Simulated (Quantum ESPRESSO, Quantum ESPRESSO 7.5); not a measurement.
# puckered PAs, 1 layer against a metal electrode: a series in the charge of the slab

Aim: how the results for puckered PAs, 1 layer against a metal electrode change with the charge of the slab.

Method: plane-wave DFT, PBE, GBRV ultrasoft pseudopotentials (geometry by pw.x at PBE-D3(BJ), GBRV ultrasoft), in Quantum ESPRESSO 7.5.

## (1) Set-up

The cell holds 4 atoms: 2 P and 2 As. Cell: a = 4.690 Å, b = 3.500 Å, c = 18.360 Å, α = 90.0°, β = 90.0°, γ = 90.0°. It derives from PAs. Vacuum lies along c.

Set-up: The slab is relaxed neutral under PBE-D3(BJ), then held. ESM with bc3: vacuum below and a metal electrode about 6 Å above the top atoms. Fermi-Dirac smearing of 0.004 Ry and a dense mesh. Charges are set per cell from the starting area.

Members 2, 3, 4.5, 6, 7 and 8 took the same steps and show in the table alone.

## (2) Variable-cell relaxation of the reference

What the set-up leaves free in this member is relaxed.

ref.relax.in

```
&control
  prefix = 'ref.relax'
  outdir = './out'
  pseudo_dir = './pseudo'
  nstep = 80
  forc_conv_thr = 0.0004
  calculation = 'vc-relax'
  etot_conv_thr = 1e-06
/
&system
  ibrav = 0
  nat = 4
  ntyp = 2
  ecutwfc = 50
  ecutrho = 250
  vdw_corr = 'grimme-d3'
  dftd3_version = 4
  occupations = 'smearing'
  smearing = 'fd'
  degauss = 0.004
/
&electrons
  conv_thr = 1e-09
  mixing_beta = 0.4
  electron_maxstep = 120
  mixing_mode = 'plain'
/
&ions
/
&cell
  cell_dofree = '2Dxy'
  press_conv_thr = 0.3
/
ATOMIC_SPECIES
  P   30.9738  p_pbe_v1.5.uspp.F.UPF
  As  74.9216  as_pbe_v1.uspp.F.UPF
CELL_PARAMETERS angstrom
  4.69000000000000 0.00000000000000 0.00000000000000
  0.00000000000000 3.50000000000000 0.00000000000000
  0.00000000000000 0.00000000000000 18.36000000000000
ATOMIC_POSITIONS crystal
  P   0.090000000000 0.000000000000 0.435729847495
  As  0.410000000000 0.500000000000 0.441176470588
  As  0.910000000000 0.000000000000 0.558823529412
  P   0.590000000000 0.500000000000 0.564270152505
K_POINTS automatic
  8 8 1 0 0 0
```

Command:

```bash
$ OMP_NUM_THREADS=1 mpirun -n 4 pw.x -nk 4 -in ref.relax.in > ref.relax.out
```

Log:

```text
Program PWSCF v.7.5 starts
[citation notice left out]

     Parallel version (MPI & OpenMP), running on       4 processor cores
     Number of MPI processes:                 4
     Threads/MPI process:                     1

     MPI processes distributed on     1 nodes
[...]
Current dimensions of program PWSCF are:
     Max number of different atomic species (ntypx) = 10
     Max number of k-points (npk) =  40000
     Max angular momentum in pseudopotentials (lmaxx) =  4
     Message from routine setup:
     using ibrav=0 with symmetry is DISCOURAGED, use correct ibrav instead

     K-points division:     npool     =       4
     Subspace diagonalization in iterative solution of the eigenvalue problem:
     a serial algorithm will be used

     G-vector sticks info
     --------------------
     sticks:   dense  smooth     PW     G-vecs:    dense   smooth      PW
     Sum        1165     919    277               135783    96975   15481

     Using Slab Decomposition

     bravais-lattice index     =            0
     lattice parameter (alat)  =       8.8628  a.u.
     unit-cell volume          =    2033.8090 (a.u.)^3
     number of atoms/cell      =            4
     number of atomic types    =            2
     number of electrons       =        20.00
     number of Kohn-Sham states=           14
     kinetic-energy cutoff     =      50.0000  Ry
     charge density cutoff     =     250.0000  Ry
     scf convergence threshold =      1.0E-09
     mixing beta               =       0.4000
     number of iterations used =            8  plain     mixing
     energy convergence thresh.=      1.0E-06
     force convergence thresh. =      4.0E-04
     press convergence thresh. =      3.0E-01
     Exchange-correlation= SLA  PW   PBE  PBE
                           (   1   4   3   4   0   0   0)
     nstep                     =           80

     celldm(1)=   8.862816  celldm(2)=   0.000000  celldm(3)=   0.000000
     celldm(4)=   0.000000  celldm(5)=   0.000000  celldm(6)=   0.000000

     crystal axes: (cart. coord. in units of alat)
               a(1) = (   1.000000   0.000000   0.000000 )
               a(2) = (   0.000000   0.746269   0.000000 )
               a(3) = (   0.000000   0.000000   3.914712 )

     reciprocal axes: (cart. coord. in units 2 pi/alat)
               b(1) = (  1.000000  0.000000  0.000000 )
               b(2) = (  0.000000  1.340000  0.000000 )
               b(3) = (  0.000000  0.000000  0.255447 )

     PseudoPot. # 1 for P  read from file:
     ./pseudo/p_pbe_v1.5.uspp.F.UPF
     Pseudo is Ultrasoft + core correction, Zval =  5.0
     Generated by new atomic code, or converted to UPF format
     Using radial grid of  903 points,  6 beta functions with:
                l(1) =   0
                l(2) =   0
                l(3) =   1
                l(4) =   1
                l(5) =   2
                l(6) =   2
     Q(r) pseudized with  8 coefficients,  rinner =    1.300   1.300   1.300
                                                       1.300   1.300

     PseudoPot. # 2 for As read from file:
     ./pseudo/as_pbe_v1.uspp.F.UPF
     Pseudo is Ultrasoft + core correction, Zval =  5.0
     Generated by new atomic code, or converted to UPF format
     Using radial grid of  875 points,  6 beta functions with:
                l(1) =   0
                l(2) =   0
                l(3) =   1
                l(4) =   1
                l(5) =   2
                l(6) =   2
     Q(r) pseudized with  8 coefficients,  rinner =    1.300   1.300   1.300
                                                       1.300   1.300

     atomic species   valence    mass     pseudopotential
     P                 5.00    30.97380     P ( 1.00)
     As                5.00    74.92160     As( 1.00)

      4 Sym. Ops. (no inversion) found ( 2 have fractional translation)

   Cartesian axes

     site n.     atom                  positions (alat units)
         1        P      tau(   1) = (   0.0900000   0.0000000   1.7057569  )
         2        As     tau(   2) = (   0.4100000   0.3731343   1.7270789  )
         3        As     tau(   3) = (   0.9100000   0.0000000   2.1876333  )
         4        P      tau(   4) = (   0.5900000   0.3731343   2.2089552  )

     --------------------------------------------
     DFT-D3 Dispersion Correction (3-body terms):
     --------------------------------------------
       Reference C6 values for interpolation:

         atom   Coordination number   C6
         P          0.000           383.38
         P          0.995           361.25
         P          2.010           351.11
         P          2.986           303.38
         As         0.000           525.90
         As         0.989           508.38
         As         1.979           482.50
         As         2.971           448.57

       Values used:

         atom   Coordination number  R0_AB[au]  C6      C8
         P          3.369            3.309    303.43  16809.83
         As         3.662            3.461    448.57  34550.21
         As         3.662            3.461    448.57  34550.21
         P          3.369            3.309    303.43  16809.83

         Molecular C6 ( Ry / a.u.^6 ) =      5959.24

     number of k points=    25  Fermi-Dirac smearing, width (Ry)=  0.0040
                       cart. coord. in units 2pi/alat
        k(    1) = (   0.0000000   0.0000000   0.0000000), wk =   0.0312500
        k(    2) = (   0.0000000   0.1675000   0.0000000), wk =   0.0625000
        k(    3) = (   0.0000000   0.3350000   0.0000000), wk =   0.0625000
        k(    4) = (   0.0000000   0.5025000   0.0000000), wk =   0.0625000
        k(    5) = (   0.0000000  -0.6700000   0.0000000), wk =   0.0312500
        k(    6) = (   0.1250000   0.0000000   0.0000000), wk =   0.0625000
        k(    7) = (   0.1250000   0.1675000   0.0000000), wk =   0.1250000
        k(    8) = (   0.1250000   0.3350000   0.0000000), wk =   0.1250000
        k(    9) = (   0.1250000   0.5025000   0.0000000), wk =   0.1250000
        k(   10) = (   0.1250000  -0.6700000   0.0000000), wk =   0.0625000
[...]
k(   25) = (  -0.5000000  -0.6700000   0.0000000), wk =   0.0312500

     Dense  grid:   135783 G-vectors     FFT dimensions: (  48,  36, 180)

     Smooth grid:    96975 G-vectors     FFT dimensions: (  40,  30, 160)

     Estimated max dynamical RAM per process >     225.72 MB

     Estimated total dynamical RAM >     803.44 MB

     Initial potential from superposition of free atoms

     starting charge      19.9992, renormalised to      20.0000

[...]
0.00000000   0.00000000  -0.00000496            0.00        0.00       -0.73

     Energy error            =      5.8E-03 Ry
     Gradient error          =      2.3E-02 Ry/Bohr
     Cell gradient error     =      3.4E+00 kbar

     number of scf cycles    =   2
     number of bfgs steps    =   1

     enthalpy           old  =    -111.6160954751 Ry
     enthalpy           new  =    -111.6219165405 Ry

     CASE: enthalpy          _new < enthalpy          _old

     new trust radius        =       0.0476819172 bohr
     new conv_thr            =       0.0000000006 Ry

     new unit-cell volume =   2039.93120 a.u.^3 (   302.28662 Ang^3 )
     density =      1.16342 g/cm^3

CELL_PARAMETERS (angstrom)
   4.704133230   0.000000000   0.000000000
   0.000000000   3.499988586   0.000000000
   0.000000000   0.000000000  18.360000000

ATOMIC_POSITIONS (crystal)
P                0.0799720697        0.0000000000        0.4362670967
As               0.4200279303        0.5000000000        0.4409203917
As               0.9200279303       -0.0000000000        0.5590796083
P                0.5799720697        0.5000000000        0.5637329033

[...]
NEW-OLD atomic charge density approx. for the potential
     New effective cutoffs (rho, wfc):  249.95   50.00

     negative rho (up, down):  1.766E-04 0.000E+00

     total cpu time spent up to now is       56.8 secs

     per-process dynamical memory:   120.2 Mb

     Self-consistent Calculation

     iteration #  1     ecut=    50.00 Ry     beta= 0.40
     Davidson diagonalization with overlap
     ethr =  1.00E-06,  avg # of iterations =  9.8

     negative rho (up, down):  1.617E-04 0.000E+00

     total cpu time spent up to now is       61.0 secs

     total energy              =    -111.62443642 Ry
     estimated scf accuracy    <       0.00014603 Ry

[...]
iteration #  7     ecut=    50.00 Ry     beta= 0.40
[...]
negative rho (up, down):  1.630E-04 0.000E+00

[...]
End of self-consistent calculation

[...]
the Fermi energy is    -1.2302 ev

!    total energy              =    -111.62446788 Ry
     estimated scf accuracy    <          4.4E-10 Ry
     smearing contrib. (-TS)   =      -0.00000028 Ry
     internal energy E=F+TS    =    -111.62446761 Ry

     The total energy is F=E-TS. E is the sum of the following terms:
     one-electron contribution =    -275.98685538 Ry
     hartree contribution      =     141.86070708 Ry
     xc contribution           =     -74.78151732 Ry
     ewald contribution        =      97.35312178 Ry
     DFT-D3 Dispersion         =      -0.06992377 Ry

     convergence has been achieved in   7 iterations

     negative rho (up, down):  1.630E-04 0.000E+00

     Forces acting on atoms (cartesian axes, Ry/au):

     atom    1 type  1   force =    -0.00316285    0.00000000    0.00348315
     atom    2 type  2   force =     0.00316285    0.00000000   -0.00654996
     atom    3 type  2   force =     0.00316285   -0.00000000    0.00654996
     atom    4 type  1   force =    -0.00316285    0.00000000   -0.00348315

     Total force =     0.012251     Total SCF correction =     0.000024

     Computing stress (Cartesian axis) and pressure

     negative rho (up, down):  1.630E-04 0.000E+00
          total   stress  (Ry/bohr**3)                   (kbar)     P=       -2.39
  -0.00002667   0.00000000   0.00000000           -3.92        0.00        0.00
   0.00000000  -0.00002714   0.00000000            0.00       -3.99        0.00
   0.00000000   0.00000000   0.00000500            0.00        0.00        0.74

     Energy error            =      2.6E-03 Ry
     Gradient error          =      6.5E-03 Ry/Bohr
     Cell gradient error     =      4.0E+00 kbar

     number of scf cycles    =   3
     number of bfgs steps    =   2

     enthalpy           old  =    -111.6219165405 Ry
     enthalpy           new  =    -111.6244678848 Ry

     CASE: enthalpy          _new < enthalpy          _old

     new trust radius        =       0.0140076036 bohr
     new conv_thr            =       0.0000000002 Ry

     new unit-cell volume =   2036.99284 a.u.^3 (   301.85120 Ang^3 )
     density =      1.16510 g/cm^3

CELL_PARAMETERS (angstrom)
   4.701363619   0.000000000   0.000000000
   0.000000000   3.497006037   0.000000000
   0.000000000   0.000000000  18.360000000

ATOMIC_POSITIONS (crystal)
P                0.0787485414        0.0000000000        0.4364341108
As               0.4212514586        0.5000000000        0.4406659823
As               0.9212514586       -0.0000000000        0.5593340177
P                0.5787485414        0.5000000000        0.5635658892

[...]
NEW-OLD atomic charge density approx. for the potential
     New effective cutoffs (rho, wfc):  250.31   50.08

     negative rho (up, down):  1.664E-04 0.000E+00

     total cpu time spent up to now is       79.5 secs

     per-process dynamical memory:   120.2 Mb

[...]
!    total energy              =    -111.62476511 Ry
[...]
Total force =     0.010172     Total SCF correction =     0.000010
[...]
number of bfgs steps    =   3
[...]
new trust radius        =       0.0210039477 bohr
[...]
!    total energy              =    -111.62518043 Ry
[...]
Total force =     0.011185     Total SCF correction =     0.000002
[...]
number of bfgs steps    =   4
[...]
new trust radius        =       0.0314892238 bohr
[...]
!    total energy              =    -111.62574615 Ry
[...]
Total force =     0.012955     Total SCF correction =     0.000008
[...]
number of bfgs steps    =   5
[...]
new trust radius        =       0.0472088892 bohr
[...]
!    total energy              =    -111.62635494 Ry
[...]
Total force =     0.012999     Total SCF correction =     0.000009
[...]
number of bfgs steps    =   6
[...]
new trust radius        =       0.0670693191 bohr
[...]
!    total energy              =    -111.62686219 Ry
[...]
Total force =     0.009254     Total SCF correction =     0.000013
[...]
number of bfgs steps    =   7
[...]
new trust radius        =       0.0317782228 bohr
[...]
!    total energy              =    -111.62822090 Ry
[...]
Total force =     0.003952     Total SCF correction =     0.000012
[...]
number of bfgs steps    =  19
[...]
new trust radius        =       0.0309469021 bohr
[...]
!    total energy              =    -111.62826634 Ry
[...]
Total force =     0.004512     Total SCF correction =     0.000009
[...]
number of bfgs steps    =  20
[...]
new trust radius        =       0.0465215677 bohr
[...]
Self-consistent Calculation

     iteration #  1     ecut=    50.00 Ry     beta= 0.40
     Davidson diagonalization with overlap
     ethr =  1.00E-06,  avg # of iterations =  3.4

     Threshold (ethr) on eigenvalues was too large:
     Diagonalizing with lowered threshold

     Davidson diagonalization with overlap
     ethr =  4.44E-08,  avg # of iterations =  5.3

     negative rho (up, down):  1.557E-04 0.000E+00

     total cpu time spent up to now is      489.4 secs

     total energy              =    -111.62832165 Ry
     estimated scf accuracy    <       0.00001086 Ry

[...]
iteration #  5     ecut=    50.00 Ry     beta= 0.40
[...]
[key lines of the parts left out:]
total energy              =    -111.62832318 Ry
the Fermi energy is    -0.8726 ev
```

The job ended after 11 min (4 MPI ranks of Intel Xeon Platinum 8375C at 2.90GHz (Ice Lake), shared host; peak memory 1 GiB; 44 min of CPU time).

The steps of the relaxation (22 of 28):

```csv
step,energy less that of the first step (eV),largest force (eV/Å),volume (Å³)
1,0.0000,1.1125,301.38
2,-0.0792,0.5965,302.06
4,-0.1180,0.1655,301.85
5,-0.1236,0.1659,300.79
6,-0.1313,0.1702,298.88
7,-0.1396,0.1765,296.14
9,-0.1490,0.0868,291.23
10,-0.1513,0.0671,290.38
11,-0.1535,0.0922,289.91
13,-0.1592,0.1176,289.17
14,-0.1617,0.1198,288.79
15,-0.1628,0.0923,288.74
16,-0.1636,0.0439,288.73
18,-0.1642,0.0532,288.30
19,-0.1645,0.0604,287.95
20,-0.1650,0.0666,287.42
22,-0.1664,0.0723,285.52
23,-0.1672,0.0650,283.85
24,-0.1676,0.0489,282.33
25,-0.1678,0.0284,281.90
27,-0.1679,0.0010,282.12
28,-0.1670,0.0015,282.12
```

```csv
cell as run,before,after,change
a (Å),4.690,4.343,-7.4 %
b (Å),3.500,3.538,+1.1 %
```

The atoms that moved most (Å, along periodic axes as changes of fractional coordinates times the final cell, across vacuum about the mean position):

```csv
atom,dx,dy,dz,length
As3,0.098,0.000,0.169,0.196
As2,0.098,0.000,-0.169,0.196
P4,-0.098,0.000,-0.139,0.170
P1,-0.098,0.000,0.139,0.170
```

The relaxed structure:

```xyz
4
Lattice="4.3431 0.0000 0.0000 0.0000 3.5381 0.0000 0.0000 0.0000 18.3600" Properties=species:S:1:pos:R:3
P     0.2926    0.0000    8.1387
As    1.8790    1.7690    7.9308
As    4.0505    0.0000   10.4292
P     2.4641    1.7690   10.2213
```

 The last row is no step: it is a fresh SCF in the final cell with a new plane-wave basis, +1 meV from the row before.

Read from the output:

* free energy: -1518.7814 eV
* energy at zero smearing: -1518.7813 eV
* Fermi energy: -0.716 eV

(Continued in part 2 of 3.)

[Logs are printed without paths, hosts, clocks, repeated set-up lines and the standing remarks that a program may print on its own settings, such as how far it seeks lower states.]

[Hosts, paths, dates, database ids (printed as entryN), source tags and the programs' standing remarks are cut or masked in the printed files.]

[Maps of the electrostatic potential energy from the unnamed code leave out the sawtooth potential of an applied field or a dipole correction, so their vacuum need not be flat; planar profiles and work functions include it.]
